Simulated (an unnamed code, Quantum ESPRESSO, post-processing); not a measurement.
# Ti2NO2 MXene, 1 layer in an electric field, part 2 of 2

How does Ti2NO2 MXene, 1 layer respond to a gate-like field without added charge?

Quantum ESPRESSO 7.5; plane-wave DFT, PBE, GBRV ultrasoft pseudopotentials; geometry and cross-check by the unnamed code with PAW datasets.

So far. Step 13 (Bands along a path: field 0.4 V/Å): Upper empty bands that drop with the field can be states of the vacuum, held by the sawtooth; they depend on the cell's width. Step 14 (Density by pp.x): The density integrates to 41.000 electrons, as the 41 of the input ask.

## (19) The same in the unnamed code: field 0.1 V/Å

A second code with its own PAW datasets, on the same atoms.

Level of this step: plane-wave DFT, PBE, unnamed-code PAW (unnamed code).

input.yaml reads:

```yaml
crystal:
  lattice:
    - [2.9986550508, 0.0, 0.0]
    - [-1.4993275254, 2.5969114512, 0.0]
    - [0.0, 0.0, 21.715841334]
  atoms:
    - { symbol: O, position: [0.3333333333, 0.6666666667, 0.3983448591] }
    - { symbol: Ti, position: [0.6666666667, 0.3333333333, 0.4416822273] }
    - { symbol: "N", position: [0.0, 0.0, 0.4999999995] }
    - { symbol: Ti, position: [0.3333333333, 0.6666666667, 0.5583177734] }
    - { symbol: O, position: [0.6666666667, 0.3333333333, 0.6016551408] }
kpoints:
  mp_grid: { grid: [12, 12, 1] }
hamiltonian:
  xc: pbe
scf:
  occupations: { method: fermi_dirac, width: 0.054 }
  convergence: { dr2_threshold: 1.0e-09 }
efield:
  axis: 3
  dipole_correction: true
  ramp_position: 0.97
  ramp_width: 0.04
  amplitude: 0.1
output:
  write_potential: true
  write_density: true
  volumetric_format: npy
```

Command:

```console
$ dft run input.yaml --threads 4 --pin off --max-ram 8192MiB --backend cpu --events-out ev --progress --plain --runs-dir out
```

The job ended after 5.6 s (4 threads of Arm Neoverse V1, shared host; peak memory 0.46 GiB).

This step gave:

| Item | Value |
| --- | --- |
| free energy | -6525.2724 eV |
| energy at zero smearing | -6525.2569 eV |
| smearing term TS | 0.03111 eV |
| Fermi energy | -0.03269 eV |
| dipole along the normal | 0.02350 e·Å |

At 0.1 V/Å the unnamed code's dipole is 0.0235 e Å against 0.0235 from pw.x.

## (20) The same in the unnamed code: field -0.1 V/Å

input.yaml, as its differences from the input of step 19:

```diff
@@ -23,3 +23,3 @@
   ramp_width: 0.04
-  amplitude: 0.1
+  amplitude: -0.1
 output:
```

Wall time 5.4 s (4 threads); peak memory 0.45 GiB; 20 s of CPU time.

This step gave:

| Quantity | Value |
| --- | --- |
| Fermi energy | -0.06519 eV |
| dipole along the normal | -0.02350 e·Å |

## (21) Dipole against field, the unnamed code

Dipole along the normal, dipole moment against applied field:

| applied field (V/Å) | dipole along the normal, dipole moment (e·Å) |
| --- | --- |
| -0.1000 | -0.0235 |
| 0.0000 | 4.3e-7 |
| 0.1000 | 0.0235 |

## (22) SCF with pw.x, with eopreg = 0.02

How much does a setting matter? One run is repeated with a change.

Level of this step: plane-wave DFT, PBE, GBRV ultrasoft pseudopotentials (Quantum ESPRESSO 7.5).

f1.w0.in reads:

```
&control
  prefix = 'f1.w0'
  outdir = './out'
  pseudo_dir = './pseudo'
  calculation = 'scf'
  tprnfor = .true.
  tefield = .true.
  dipfield = .true.
/
&system
  ibrav = 0
  nat = 5
  ntyp = 3
  ecutwfc = 40
  ecutrho = 200
  occupations = 'smearing'
  smearing = 'fd'
  degauss = 0.004
  edir = 3
  emaxpos = 0.97
  eopreg = 0.02
  eamp = 0.00194469
/
&electrons
  conv_thr = 1e-09
  mixing_beta = 0.4
  electron_maxstep = 120
  mixing_mode = 'plain'
/
ATOMIC_SPECIES
  O   15.9990  o_pbe_v1.2.uspp.F.UPF
  Ti  47.8670  ti_pbe_v1.4.uspp.F.UPF
  N   14.0070  n_pbe_v1.2.uspp.F.UPF
CELL_PARAMETERS angstrom
  2.99865505084287 -0.00000000000000 0.00000000000000
  -1.49932752542144 2.59691145121644 -0.00000000000000
  0.00000000000000 -0.00000000000000 21.71584133400000
ATOMIC_POSITIONS crystal
  O   0.333333333333 0.666666666667 0.398344859089
  Ti  0.666666666667 0.333333333333 0.441682227255
  N   -0.000000000000 -0.000000000000 0.499999999493
  Ti  0.333333333333 0.666666666667 0.558317773353
  O   0.666666666667 0.333333333333 0.601655140810
K_POINTS automatic
  12 12 1 0 0 0
```

Command:

```console
$ OMP_NUM_THREADS=1 mpirun -n 4 pw.x -nk 4 -in f1.w0.in > f1.w0.out
```

Beside the run it was changed from:

| quantity | this run | unchanged run | difference |
| --- | --- | --- | --- |
| dipole along the normal (e·Å) | 0.02353 | 0.02351 | 2.1e-5 |
| free energy (eV) | -4406.010 | -4406.010 | -1.4e-7 |
| SCF iterations | 18 | 14 |  |

The free energy moves by -2.7e-05 meV an atom.

This run starts from superposed atoms, the unchanged one from a saved density, so their iteration counts don't compare.

The physical values in this table move by up to 0.089 %.

## (23) Ground state, with input_dft = gga

One more run, with a changed input.

f1.bad.in reads:

```
&control
  prefix = 'f1.bad'
  outdir = './out'
  pseudo_dir = './pseudo'
  calculation = 'scf'
  tprnfor = .true.
  tefield = .true.
  dipfield = .true.
/
&system
  ibrav = 0
  nat = 5
  ntyp = 3
  ecutwfc = 40
  ecutrho = 200
  occupations = 'smearing'
  smearing = 'fd'
  degauss = 0.004
  edir = 3
  emaxpos = 0.97
  eopreg = 0.04
  eamp = 0.00194469
  input_dft = 'gga'
/
&electrons
  conv_thr = 1e-09
  mixing_beta = 0.4
  electron_maxstep = 60
  mixing_mode = 'plain'
/
ATOMIC_SPECIES
  O   15.9990  o_pbe_v1.2.uspp.F.UPF
  Ti  47.8670  ti_pbe_v1.4.uspp.F.UPF
  N   14.0070  n_pbe_v1.2.uspp.F.UPF
CELL_PARAMETERS angstrom
  2.99865505084287 -0.00000000000000 0.00000000000000
  -1.49932752542144 2.59691145121644 -0.00000000000000
  0.00000000000000 -0.00000000000000 21.71584133400000
ATOMIC_POSITIONS crystal
  O   0.333333333333 0.666666666667 0.398344859089
  Ti  0.666666666667 0.333333333333 0.441682227255
  N   -0.000000000000 -0.000000000000 0.499999999493
  Ti  0.333333333333 0.666666666667 0.558317773353
  O   0.666666666667 0.333333333333 0.601655140810
K_POINTS automatic
  12 12 1 0 0 0
```

Command:

```console
$ OMP_NUM_THREADS=1 mpirun -n 4 pw.x -nk 4 -in f1.bad.in > f1.bad.out
```

The program refused the input before any cycle.

The program's message: “Error in routine set_dft_from_name (1): GGA: unrecognized dft”

The change that led to it: system.input_dft = "gga".

The message: “set_dft_from_name (1): GGA: unrecognized dft”. input_dft takes only names from the program's list.

## (24) A check by hand

α = Δp/E = (0.02351 − (0.00000)) e Å / 0.1 V/Å = 0.2351 e Å²/V; times e/(4πε₀) = 14.40 V Å this is 3.385 Å³. With A = 7.787 Å², 4πα/A = 5.462 Å.

## (25) Outcome

```yaml
polarisability_along_the_normal_a_cell: 3.38 Å³
sheet_polarisability_4pi_alpha_a: 5.46 Å
dipole_without_a_field: 0 e·Å
```

In words: The sheet answers a field with a polarisability of 3.38 Å³ a cell, or 4πα/A = 5.46 Å (PBE, GBRV ultrasoft). In pw.x the dipole follows the field linearly over the range tried. A perfect conductor 5.46 Å thick would screen alike; the outer atoms lie 4.42 Å apart. At 0.1 V/Å the sheet takes 0.546 eV off the potential drop. Quantum ESPRESSO and the unnamed code give 3.385 and 3.384 Å³ for the polarisability (pw.x from 0 and 0.1 V/Å, the unnamed code from ±0.1 V/Å), which agree. The ions stay at their zero-field places, so this is the electrons' response alone. Without a field the sheet has no gap. The runs have no spin polarisation although the electron count is odd.

[Logs are printed without paths, hosts, clocks, repeated set-up lines and the standing remarks that a program may print on its own settings, such as how far it seeks lower states.]

[Hosts, paths, dates, database ids (printed as entryN), source tags and the programs' standing remarks are cut or masked in the printed files.]

[Maps of the electrostatic potential energy from the unnamed code leave out the sawtooth potential of an applied field or a dipole correction, so their vacuum need not be flat; planar profiles and work functions include it.]
